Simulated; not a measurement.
Records of electronic-structure calculations.

### Pd in Ru(0001), 2x2: scattering by a point defect

The cell holds 64 atoms: 63 Ru and 1 Pd. Cell: a = 5.412 Å, b = 5.412 Å, c = 34.255 Å, α = 90.0°, β = 90.0°, γ = 120.0°. It derives from Ru. Regions: lead, 40 atoms (40 Ru); scattering region, 24 atoms (23 Ru and 1 Pd). The structure is stacked along c, and the current runs across the ab planes.

| Item | Value |
| --- | --- |
| method | plane-wave DFT, PBE, PAW files; ballistic transport by layer matching (Landauer), zero bias; PAW set soft_1 (and 1 further level or step) |
| program | unnamed code |
| settings of one run | cutoff 420 eV, 5×5×1 k-mesh, Fermi-Dirac occupations, smearing width 0.1 eV, face Ru(0001), defect Pd, site substitutional, lateral cell 2x2, PAW set soft 1 |
| cost | 1 run, 7.8 min in all on 4 threads of Arm Neoverse V1, shared host (the runs of this entry) |
| share of channels that pass, rigid | 0.806 |
| area resistance, rigid | 0.133 fΩ m² |
| resistivity per at.% from the area resistance, times 3/4, rigid | 1.87 µΩ cm |

The plane of defects adds 0.13 fΩ m². Scaled to one atomic per cent that is 2.5 µΩ cm as it stands and 1.9 with the factor 3/4 for isotropic scattering on a spherical Fermi surface; with the reflection in place of the resistance taken as linear in the density it would be 1.5. These are rough estimates of the dilute value, not bounds. One Pd in each 2x2 cell reflects 19 % of the lead's channels.

[Hosts, paths, dates, database ids (printed as entryN), source tags and the programs' standing remarks are cut or masked in the printed files.]
